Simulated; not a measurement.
# From PBEsol to G0W0: MoSi2N4/MoSi2N4 (MoSi2N4 type multilayer), part 2 of 3

Wanted: the gap of MoSi2N4/MoSi2N4 (MoSi2N4 type multilayer) with a many-body correction, and the time that it takes.

PBEsol, then G0W0 on it, plane waves, PAW. Known limits of the many-body steps: finite bands, screening cutoff and k mesh; no spin-orbit coupling in G0W0; screening cutoff under 40 eV in some runs.

So far. Step 2 (Relaxing the structure): The program's warnings for this run: xc potential rough in thin density.

## 3. Bands along the symmetry lines

Levels along a band path and on the mesh show where this functional puts the band edges.

This step: DFT, PBEsol, plane waves, PAW.

The cell differs from the one that the last finished run ended in (c 61.400 → 56.400 Å).

Input file input.yaml:

```yaml
crystal:
  lattice:
    - [2.8791578007, 0.0, 0.0]
    - [-1.4395789003, 2.4934237969, 0.0]
    - [0.0, 0.0, 56.4]
  atoms:
    - { symbol: Mo, position: [0.0, 0.0, 0.41474025] }
    - { symbol: "N", position: [0.3333333333, 0.6666666667, 0.4365931305] }
    - { symbol: "N", position: [0.3333333333, 0.6666666667, 0.3928692636] }
    - { symbol: Si, position: [0.3333333333, 0.6666666667, 0.4673304394] }
    - { symbol: Si, position: [0.3333333333, 0.6666666667, 0.3621036953] }
    - { symbol: "N", position: [0.6666666667, 0.3333333333, 0.4762082946] }
    - { symbol: "N", position: [0.6666666667, 0.3333333333, 0.3530384025] }
    - { symbol: Mo, position: [0.0, 0.0, 0.58525975] }
    - { symbol: "N", position: [0.6666666667, 0.3333333333, 0.6071307364] }
    - { symbol: "N", position: [0.6666666667, 0.3333333333, 0.5634068695] }
    - { symbol: Si, position: [0.6666666667, 0.3333333333, 0.6378963047] }
    - { symbol: Si, position: [0.6666666667, 0.3333333333, 0.5326695606] }
    - { symbol: "N", position: [0.3333333333, 0.6666666667, 0.6469615975] }
    - { symbol: "N", position: [0.3333333333, 0.6666666667, 0.5237917054] }
  periodic: [true, true, false]
kpoints:
  mp_grid: { grid: [9, 9, 1] }
  band_path:
    path:
      - [0, 0, 0]
      - [0.5, 0, 0]
      - [0.3333333333333, 0.3333333333333, 0]
      - [0, 0, 0]
    npoints: 10
hamiltonian:
  xc: pbesol
scf:
  occupations: { method: fermi_dirac, width: 0.02 }
  n_extra_bands: 8
output:
  eigenvalues: true
  forces: true
  stress: true
  write_density: true
  write_potential: true
  elf: true
  volumetric_format: npy
```

Run with:

```bash
> dft run input.yaml --threads 4 --pin off --max-ram 17510MiB --backend cpu --events-out ev --progress --plain --runs-dir out
```

Numbers of over 12 decimals in the logs are rounded to 6 here.

The log of the run:

```text
[...]
Crystal: 14 atoms, lattice volume = 404.893 Å³
Basis set: ecut = 420 eV, 7917 PW (Γ), exchange–correlation on 40×40×768 points (8 copies of the dense FFT grid, shifted against one another)
Bands: 50, of which v1, the nominal top of the filled ones, is band 42 counted from 1 (41 counted from 0)
Symmetry: 12 space group operations
[...]
k-points: 12 of 81
[...]
SCF iter   1: F=—  HF=-15323.817271 eV  |F-HF|=—  |Δ(HF+E_count)|=         —  Δρ=7.92e-3  dr2=2.48e-1  ethr=1.77e-3  ⟨swp⟩=15.8  Hψ=4796  notcnv=0
[...]
SCF iter   9: F=-15323.767270 eV  HF=-15323.767270 eV  |F-HF|=1.41e-8  |Δ(HF+E_count)|=   2.92e-7  Δρ=4.59e-6  dr2=9.52e-8  ethr=1.19e-10  ⟨swp⟩=27.0  Hψ=8758  notcnv=0
SCF 1 converged in 9 iterations: F = -15323.767270 eV  dr2 = 9.52e-8
[...]
NSCF: frozen V_eff on 31 k-points
[...]
SCF converged after 9 iterations
Free energy (F): -15323.767270 eV
[...]
Internal energy: -15323.767270 eV  (E = F + TS)
E sigma→0 (E₀):  -15323.767270 eV
Fermi energy:    -4.496741 eV
[...]
--- Forces (eV/Å), atoms counted from 1 ---
  atom   1  Mo    -0.00000000     0.00000000    -0.03269285
  atom   2  N     -0.00000000     0.00000000     0.00682596
  atom   3  N     -0.00000000     0.00000000    -0.02259111
  atom   4  Si    -0.00000000     0.00000000     0.00217526
  atom   5  Si    -0.00000000     0.00000000    -0.08967471
  atom   6  N      0.00000000    -0.00000000     0.00455003
  atom   7  N      0.00000000    -0.00000000    -0.03809264
  atom   8  Mo     0.00000000     0.00000000     0.03269285
  atom   9  N      0.00000000    -0.00000000     0.02259111
  atom  10  N      0.00000000    -0.00000000    -0.00682596
  atom  11  Si     0.00000000    -0.00000000     0.08967471
  atom  12  Si     0.00000000     0.00000000    -0.00217526
  atom  13  N     -0.00000000     0.00000000     0.03809264
  atom  14  N     -0.00000000     0.00000000    -0.00455003
  max |Σ_I F_I| component: 1.39e-16 eV/Å
--- 2D stress c σ (N/m, compression-positive) ---
        7.359183       0.000000       0.000000
        0.000000       7.359183       0.000000
        0.000000       0.000000       0.000000
  P = ½ c Tr σ = 7.3592 N/m
--- Band table (eV; the first three rows and the last of 12) ---
  k-point 0: bands = [... 38 lower, -8.0141, -7.3605, -5.4442, -5.3216, -2.5566, -2.5566, -2.5554, -2.5554, ... 4 higher]
  k-point 1: bands = [... 38 lower, -7.6954, -7.3295, -5.6950, -5.6426, -2.7532, -2.6723, -2.6008, -2.6004, ... 4 higher]
  k-point 2: bands = [... 38 lower, -7.8515, -7.4511, -6.4368, -6.4157, -2.6827, -2.6597, -2.6577, -2.5775, ... 4 higher]
  k-point 11: bands = [... 38 lower, -7.7403, -7.7403, -5.7871, -5.7871, -3.6442, -3.6442, -1.2087, -1.2087, ... 4 higher]
```

Elapsed: 15 s, on 4 threads of Arm Neoverse V1, shared host; peak memory 0.99 GiB.

In the SCF lines HF is the Harris–Foulkes energy and dr2 the Hartree energy of the density residual, in eV; the loop may stop once dr2 is under the threshold and the program's other checks hold. Hψ counts applications of the Hamiltonian.

Numbers from this step:

```
filled bands                    : 42
gap                             : 1.677 eV
valence top at                  : Γ
conduction bottom at            : K
least direct gap                : 2.143 eV
cell height                     : 56.40 Å
thickness between outer atoms   : 16.58 Å
ionisation potential (top face) : 5.321 eV
electron affinity (top face)    : 3.644 eV
```

Over mesh and path the gap is 1.677 eV, from k = Γ to k = (0.333, 0.333, 0.000). The least direct gap found is 2.143 eV, at k = (0.333, 0.333, 0.000). The program's warnings for this run: xc potential rough in thin density.

Electronic bands along the path, in eV, zero at the top of the highest nominally filled band:

| point | band 39 | band 40 | band 41 | band 42 | band 43 | band 44 | band 45 | band 46 |
| --- | --- | --- | --- | --- | --- | --- | --- | --- |
| Γ | -2.69 | -2.04 | -0.12 | 0.00 | 2.77 | 2.77 | 2.77 | 2.77 |
| halfway | -2.56 | -2.14 | -1.27 | -1.24 | 2.67 | 2.67 | 2.67 | 2.78 |
| M | -2.12 | -2.02 | -1.18 | -1.16 | 2.24 | 2.28 | 2.74 | 2.80 |
| halfway | -2.27 | -2.21 | -0.88 | -0.87 | 2.40 | 2.40 | 3.53 | 3.54 |
| K | -2.42 | -2.42 | -0.47 | -0.47 | 1.68 | 1.68 | 4.11 | 4.11 |
| halfway | -2.49 | -2.31 | -1.46 | -1.44 | 2.66 | 2.73 | 2.92 | 2.93 |
| Γ | -2.69 | -2.04 | -0.12 | 0.00 | 2.77 | 2.77 | 2.77 | 2.77 |

Valence density in the ca plane at fractional y = 0.333, with atoms of N and Si within 0.2 Å of it. It is the smooth field of the valence electrons, not physical close to the nuclei.

Values in e/Å³, 5 rows by 16 columns, each cell a mean:
```
0.0 0.0 0.0 0.0 0.0 0.0 0.0 1.0 1.2 0.2 0.2 0.4 0.2 0.2 1.2 0.9
0.0 0.0 0.0 0.0 0.0 0.0 0.1 2.1 2.2 0.1 0.1 0.2 0.1 0.1 2.3 2.0
0.0 0.0 0.0 0.0 0.0 0.0 0.0 1.0 1.2 0.2 0.2 0.4 0.2 0.2 1.2 0.9
0.0 0.0 0.0 0.0 0.0 0.0 0.0 0.2 0.4 0.3 0.6 0.9 0.6 0.3 0.4 0.2
0.0 0.0 0.0 0.0 0.0 0.0 0.0 0.2 0.4 0.3 0.6 0.9 0.6 0.3 0.4 0.2
```
Columns run along c (16.0 Å, from fractional 0.22 to 0.50 of the cell), rows up along a (2.9 Å). Atoms in or near the plane, at fractional coordinates: N at (0.48, 0.67), N at (0.35, 0.67).

ELF in the ca plane at fractional y = 0.333, with atoms of N and Si within 0.2 Å of it. It is the smooth field of the valence electrons, not physical close to the nuclei.

Values, 5 rows by 16 columns, each cell a mean:
```
0.00 0.00 0.00 0.00 0.00 0.03 0.39 0.78 0.72 0.16 0.22 0.26 0.22 0.16 0.73 0.74
0.00 0.00 0.00 0.00 0.00 0.06 0.57 0.68 0.53 0.13 0.12 0.45 0.11 0.15 0.52 0.69
0.00 0.00 0.00 0.00 0.00 0.03 0.39 0.78 0.72 0.16 0.21 0.26 0.21 0.16 0.73 0.74
0.00 0.00 0.00 0.00 0.00 0.00 0.06 0.35 0.44 0.39 0.51 0.29 0.52 0.39 0.44 0.31
0.00 0.00 0.00 0.00 0.00 0.00 0.06 0.35 0.43 0.39 0.51 0.29 0.52 0.39 0.44 0.31
```
Columns run along c (16.0 Å, from fractional 0.22 to 0.50 of the cell), rows up along a (2.9 Å). Atoms in or near the plane, at fractional coordinates: N at (0.48, 0.67), N at (0.35, 0.67).

## 4. G0W0 on the 6×6×1 mesh

G0W0 replaces the xc potential by a self-energy built once from the orbitals of the start. Levels are corrected in the window of bands that the input names, at points of the mesh.

This step: G0W0 on PBEsol, plane waves, PAW.

input.yaml: that of step 3 with these lines changed.

```diff
@@ -22,10 +22,3 @@
 kpoints:
-  mp_grid: { grid: [9, 9, 1] }
-  band_path:
-    path:
-      - [0, 0, 0]
-      - [0.5, 0, 0]
-      - [0.3333333333333, 0.3333333333333, 0]
-      - [0, 0, 0]
-    npoints: 10
+  mp_grid: { grid: [6, 6, 1] }
 hamiltonian:
@@ -33,11 +26,9 @@
 scf:
-  occupations: { method: fermi_dirac, width: 0.02 }
-  n_extra_bands: 8
-output:
-  eigenvalues: true
-  forces: true
-  stress: true
-  write_density: true
-  write_potential: true
-  elf: true
-  volumetric_format: npy
+  occupations: { method: fixed }
+  convergence: { dr2_threshold: 1.0e-10 }
+gw:
+  n_empty_bands: 277
+  ecut_chi: 45.0
+  qp_bands: [v4, c4]
+  qp_kpoints: band_edges
+  screening: { model: contour_deformation }
```

The log of the run:

```text
[...]
Crystal: 14 atoms, lattice volume = 404.893 Å³
Basis set: ecut = 420 eV, 7917 PW (Γ)
Bands: 56, of which v1, the nominal top of the filled ones, is band 42 counted from 1 (41 counted from 0)
Symmetry: 12 space group operations
[...]
k-points: 7 of 36
[...]
SCF iter   1: F=—  HF=-15323.811786 eV  |F-HF|=—  |Δ(HF+E_count)|=         —  Δρ=7.89e-3  dr2=2.47e-1  ethr=1.77e-3  ⟨swp⟩=7.3  Hψ=2307  notcnv=0  defer=79
[...]
SCF iter  13: F=-15323.763556 eV  HF=-15323.763556 eV  |F-HF|=2.35e-10  |Δ(HF+E_count)|=  4.55e-11  Δρ=7.44e-8  dr2=2.22e-11  ethr=1.00e-12  ⟨swp⟩=25.1  Hψ=2833  notcnv=0
SCF 1 converged in 13 iterations: F = -15323.763556 eV  dr2 = 2.22e-11
[...]
G₀W₀ screening: q 1/7
[... further progress lines ...]
SCF converged after 13 iterations
Free energy (F): -15323.763556 eV
[...]
Internal energy: -15323.763556 eV  (E = F + TS)
E sigma→0 (E₀):  -15323.763556 eV
Fermi energy:    -5.324811 eV
[...]
--- Band table (eV; the first three rows and the last of 7) ---
  k-point 0: bands = [... 38 lower, -8.0160, -7.3622, -5.4474, -5.3248, -2.5583, -2.5583, -2.5572, -2.5572, ... 10 higher]
  k-point 1: bands = [... 38 lower, -7.7507, -7.3986, -6.0505, -6.0300, -2.7503, -2.6474, -2.6412, -2.6403, ... 10 higher]
  k-point 2: bands = [... 38 lower, -7.8165, -7.4208, -6.7592, -6.6738, -2.5869, -2.5407, -2.5379, -2.4598, ... 10 higher]
  k-point 6: bands = [... 38 lower, -7.7411, -7.7411, -5.7883, -5.7883, -3.6478, -3.6478, -1.2097, -1.2097, ... 10 higher]
  ° read free of the cell's end (the report's vacuum.weakly_bound_levels)
--- G₀W₀: contour deformation, 6 samples at zero and on the imaginary axis and 2 off it, 36 q-points, 277 empty bands' worth ---
  eigenvalues of the whole cell's RPA ε∞ on this k-mesh (on a slab, of 1 + 4πα/V) = 1.2721, 3.8708, 3.8708; static W/v taken at q = 0 is 0.358500
  gw.qp_kpoints: band_edges: 6 of 7 stored k-points solved, in 1 pass; an edge of the gap read off the rows below is read off those points alone
    valence top: of the k-points left out ik 4 came nearest to being solved in a further pass, in band 42 (counted from 1, as in the quasiparticle table): it holds the edge there only if its correction is more favourable than any solved in that band by at least 1.385 eV; those differ by 0.248 eV
    conduction bottom: of the k-points left out ik 4 came nearest to being solved in a further pass, in band 43 (counted from 1, as in the quasiparticle table): it holds the edge there only if its correction is more favourable than any solved in that band by at least 0.753 eV; those differ by 0.273 eV
    ik  band        ε_KS         Σx   Σc(E_QP)       V_xc       Z   E_QP_lin       E_QP  E_QP is
     0    39     -8.0160   -21.2853     3.7735   -17.4012  0.7628    -8.1269    -8.1266  root
     0    40     -7.3622   -21.6142     3.7274   -17.8473  0.7693    -7.4018    -7.4018  root
     0    41     -5.4474   -20.9941     1.4827   -19.9893  0.7671    -4.9722    -4.9695  root
     0    42     -5.3248   -21.1449     1.5732   -20.0587  0.7685    -4.8405    -4.8378  root
     0    43     -2.5583   -15.1695    -3.7082   -20.1978  0.7599    -1.1904    -1.2383  root
     0    44     -2.5583   -15.1695    -3.7082   -20.1978  0.7599    -1.1904    -1.2383  root
     0    45     -2.5572   -15.1758    -3.7080   -20.2040  0.7598    -1.1889    -1.2369  root
     0    46     -2.5572   -15.1758    -3.7080   -20.2040  0.7598    -1.1889    -1.2369  root
     1    39     -7.7507   -21.6617     3.7581   -17.9378  0.7633    -7.7166    -7.7166  root
     1    40     -7.3986   -21.7531     3.7477   -17.9994  0.7676    -7.4047    -7.4047  root
     1    41     -6.0505   -20.8867     1.7957   -19.5205  0.7624    -5.6236    -5.6210  root
     1    42     -6.0300   -20.8881     1.8101   -19.5045  0.7630    -5.6060    -5.6035  root
     1    43     -2.7503   -14.6171    -3.7207   -19.5658  0.7689    -1.4856    -1.5223  root
     1    44     -2.6474   -14.8184    -3.7044   -19.7784  0.7662    -1.3507    -1.3918  root
     1    45     -2.6412   -15.4171    -3.7823   -20.5254  0.7604    -1.2674    -1.3152  root
     1    46     -2.6403   -15.4189    -3.7823   -20.5275  0.7604    -1.2661    -1.3140  root
     2    39     -7.8165   -21.1921     3.7357   -17.3254  0.7618    -7.9478    -7.9475  root
     2    40     -7.4208   -21.4982     3.7013   -17.7168  0.7667    -7.5010    -7.5008  root
     2    41     -6.7592   -20.2352     1.9565   -18.5986  0.7600    -6.4409    -6.4392  root
     2    42     -6.6738   -20.4910     2.0945   -18.7055  0.7616    -6.3664    -6.3649  root
     2    43     -2.5869   -13.3796    -4.0507   -18.6407  0.7736    -1.3399    -1.3764  root
     2    44     -2.5407   -16.2473    -4.2208   -21.8440  0.7568    -1.1081    -1.1648  root
     2    45     -2.5379   -16.2549    -4.2211   -21.8525  0.7567    -1.1046    -1.1615  root
     2    46     -2.4598   -14.1025    -4.0199   -19.3822  0.7665    -1.1547    -1.2000  root
     3    39     -7.4481   -21.7806     3.5385   -18.5062  0.7579    -7.1851    -7.1840  root
     3    40     -7.3419   -21.4797     3.8035   -17.5306  0.7675    -7.4879    -7.4875  root
     3    41     -6.5063   -20.0346     1.8877   -18.4415  0.7682    -6.2130    -6.2117  root
     3    42     -6.4871   -20.1520     1.9251   -18.5250  0.7678    -6.1903    -6.1890  root
     3    43     -3.0824    -8.8289    -4.1204   -13.9969  0.8027    -2.0137    -2.0349  root
     3    44     -3.0480    -8.6001    -4.1313   -13.7929  0.8029    -1.9644    -1.9865  root
     3    45     -2.5827    -9.6126    -4.2052   -14.9609  0.7934    -1.4087    -1.4395  root
     3    46     -2.5260    -8.9129    -4.2348   -14.2960  0.7974    -1.3475    -1.3776  root
     5    39     -7.7024   -21.4130     3.7855   -17.4732  0.7623    -7.8572    -7.8568  root
     5    40     -7.5392   -21.5691     3.8211   -17.6151  0.7655    -7.6724    -7.6720  root
     5    41     -6.4414   -20.8217     1.8488   -19.4003  0.7629    -6.0165    -6.0139  root
     5    42     -6.3980   -20.9653     1.9334   -19.4545  0.7634    -5.9779    -5.9754  root
     5    43     -2.8060   -16.7560    -3.7534   -21.8282  0.7574    -1.4392    -1.4872  root
     5    44     -2.7844   -16.8833    -3.7500   -21.9604  0.7565    -1.4077    -1.4572  root
     5    45     -1.7269   -11.4582    -4.5742   -17.2627  0.7768    -0.4558    -0.4966  root
     5    46     -1.6450   -13.7094    -4.6679   -19.6804  0.7595    -0.2866    -0.3419  root
     6    39     -7.7411   -21.0233     3.5449   -17.2428  0.7641    -7.9779    -7.9767  root
     6    40     -7.7411   -21.0233     3.5449   -17.2428  0.7641    -7.9779    -7.9767  root
     6    41     -5.7883   -20.9002     1.4183   -20.0282  0.7683    -5.2453    -5.2420  root
     6    42     -5.7883   -20.9002     1.4183   -20.0282  0.7683    -5.2453    -5.2420  root
     6    43     -3.6478   -17.1377    -3.1464   -21.5657  0.7634    -2.3287    -2.3663  root
     6    44     -3.6478   -17.1377    -3.1464   -21.5657  0.7634    -2.3287    -2.3663  root
     6    45     -1.2097   -15.9851    -4.9566   -22.2612  0.7372     0.1817     0.1098  root
     6    46     -1.2097   -15.9851    -4.9566   -22.2612  0.7372     0.1817     0.1098  root
```

It took 2.7 min on 4 threads; peak memory 2.1 GiB; 10 min of CPU time.

This step gave:

| Quantity | Value |
| --- | --- |
| bands summed | 319 |
| plane waves in the screening matrix | 307 |
| q-points in the mesh | 36 |
| G0W0 gap over the corrected points | 2.472 eV |
| k of the valence top | 0, 0, 0 |
| k of the conduction bottom | 0.3333, 0.3333, 0 |
| starting gap on the mesh | 1.677 eV |
| Z at the valence top | 0.7685 |
| Z at the conduction bottom | 0.7634 |
| least direct G0W0 gap over the corrected points | 2.876 eV |

Over 6 of 7 irreducible mesh points the G0W0 gap is 2.472 eV, from k = Γ to k = (0.333, 0.333, 0.000). The PBEsol gap of this run on the mesh is 1.677 eV. The two states that bound the G0W0 gap lie that far apart at the start, so the correction of the gap is 2.472 − 1.677 = +0.795 eV. The start of this run differs from the step before in mesh (9×9×1 and 6×6×1).

Labels follow the order of the start: v1 is the top filled band, c1 the lowest empty one; levels that stay degenerate share a row, the window can cut a multiplet, doubted levels are not marked in this list, bands outside the window were not corrected, and the list may be a part of the corrected levels. Levels before and after the correction, in eV, zero at the valence-band top of each column:

|  | conduction bottom | valence top |
| --- | --- | --- |
| Kohn-Sham | 1.68 | 0.00 |
| G0W0 | 2.47 | 0.00 |

|  | level | occupation | energy (eV) |
| --- | --- | --- | --- |
| Kohn-Sham | Γ v3 | 2 | -2.037 |
| Kohn-Sham | Γ v2 | 2 | -0.123 |
| Kohn-Sham | Γ v1 | 2 | 0.000 |
| Kohn-Sham | Γ c1-c3 | 0 | 2.766 |
| Kohn-Sham | (0.333 0.333 0) v3 | 2 | -2.416 |
| Kohn-Sham | (0.333 0.333 0) v2-v1 | 2 | -0.464 |
| Kohn-Sham | (0.333 0.333 0) c1-c2 | 0 | 1.677 |
| Kohn-Sham | (0.333 0.333 0) c3 | 0 | 4.115 |
| G0W0 | Γ v3 | 2 | -2.564 |
| G0W0 | Γ v2 | 2 | -0.132 |
| G0W0 | Γ v1 | 2 | 0.000 |
| G0W0 | Γ c1-c3 | 0 | 3.600 |
| G0W0 | (0.333 0.333 0) v3 | 2 | -3.139 |
| G0W0 | (0.333 0.333 0) v2-v1 | 2 | -0.404 |
| G0W0 | (0.333 0.333 0) c1-c2 | 0 | 2.472 |
| G0W0 | (0.333 0.333 0) c3 | 0 | 4.948 |

The parts of the quasiparticle energy for the two states that bound the G0W0 gap, in eV on the run's own scale (QP = start + Σx + Σc − Vxc, with Σc at the quasiparticle energy):

| edge | k | band | start | Σx | Σc | Vxc | Z | QP |
| --- | --- | --- | --- | --- | --- | --- | --- | --- |
| valence top | Γ | 42 | −5.325 | −21.145 | 1.573 | −20.059 | 0.768 | −4.838 |
| conduction bottom | (0.333, 0.333, 0.000) | 43 | −3.648 | −17.138 | −3.146 | −21.566 | 0.763 | −2.366 |

(Part 2 of 3 ends here.)

[Paths, hosts, dates, memory and timing lines, banners, echoed tables and standing remarks are left out of the program output.]

[Logs are printed without paths, hosts, clocks, repeated set-up lines and the standing remarks that a program may print on its own settings, such as how far it seeks lower states.]

[Runs of the session that timed out or met a known fault of the program may be left out.]

[Cells called generated may have been cut or substituted from an entry of the Crystallography Open Database or the Materials Project.]

[Hosts, paths, dates, database ids (printed as entryN), source tags and the programs' standing remarks are cut or masked in the printed files.]
